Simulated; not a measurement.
```json
{"subject": "Ti2NCl2 MXene bilayer (AA) in a perpendicular field", "lattice_ang": [[3.1992, -0.0, 0.0], [-1.5996, 2.7706, -0.0], [0.0, 0.0, 31.8149]], "atoms": [["Cl", 0.3333, 0.6667, 0.2829], ["Ti", 0.6667, 0.3333, 0.3357], ["N", 0.0, 0.0, 0.3676], ["Ti", 0.3333, 0.6667, 0.3996], ["Cl", 0.6667, 0.3333, 0.4521], ["Cl", 0.3333, 0.6667, 0.5479], ["Ti", 0.6667, 0.3333, 0.6004], ["N", 1.0, 1.0, 0.6324], ["Ti", 0.3333, 0.6667, 0.6643], ["Cl", 0.6667, 0.3333, 0.7171]], "method": "plane-wave DFT, PBE-D3(BJ), built-in PAW (and 1 further level or step)", "program": "unnamed code", "settings_of_one_run": "cutoff 420 eV, 18×18×1 k-mesh, smearing width 0.02585 eV, 2 layers, stack Ti2NCl2 MXene bilayer (AA)", "cost": "9 runs, 6.4 min in all on 4 threads of Arm Neoverse V2, shared host (the runs of this entry)", "notes": "This run has no spin polarisation, although Ti can carry a moment. The program’s warnings: xc potential rough in thin density. The main runs have no spin polarisation; a magnetic state could lie lower and would change these results. The MXene’s terminations sit over the metal atoms of its far layer; the site over carbon or nitrogen, which some compounds prefer, was not run.", "results": {"gap_without_field": "none", "work_function_upper_face": "4.28 eV", "equivalent_conductor_thickness_atoms_held": "15.2 Å"}}
```

[Logs are printed without paths, hosts, clocks, repeated set-up lines and the standing remarks that a program may print on its own settings, such as how far it seeks lower states.]

[Hosts, paths, dates, database ids (printed as entryN), source tags and the programs' standing remarks are cut or masked in the printed files.]

[Maps of the electrostatic potential energy from the program leave out the sawtooth potential of an applied field or a dipole correction, so their vacuum need not be flat; planar profiles and work functions include it.]
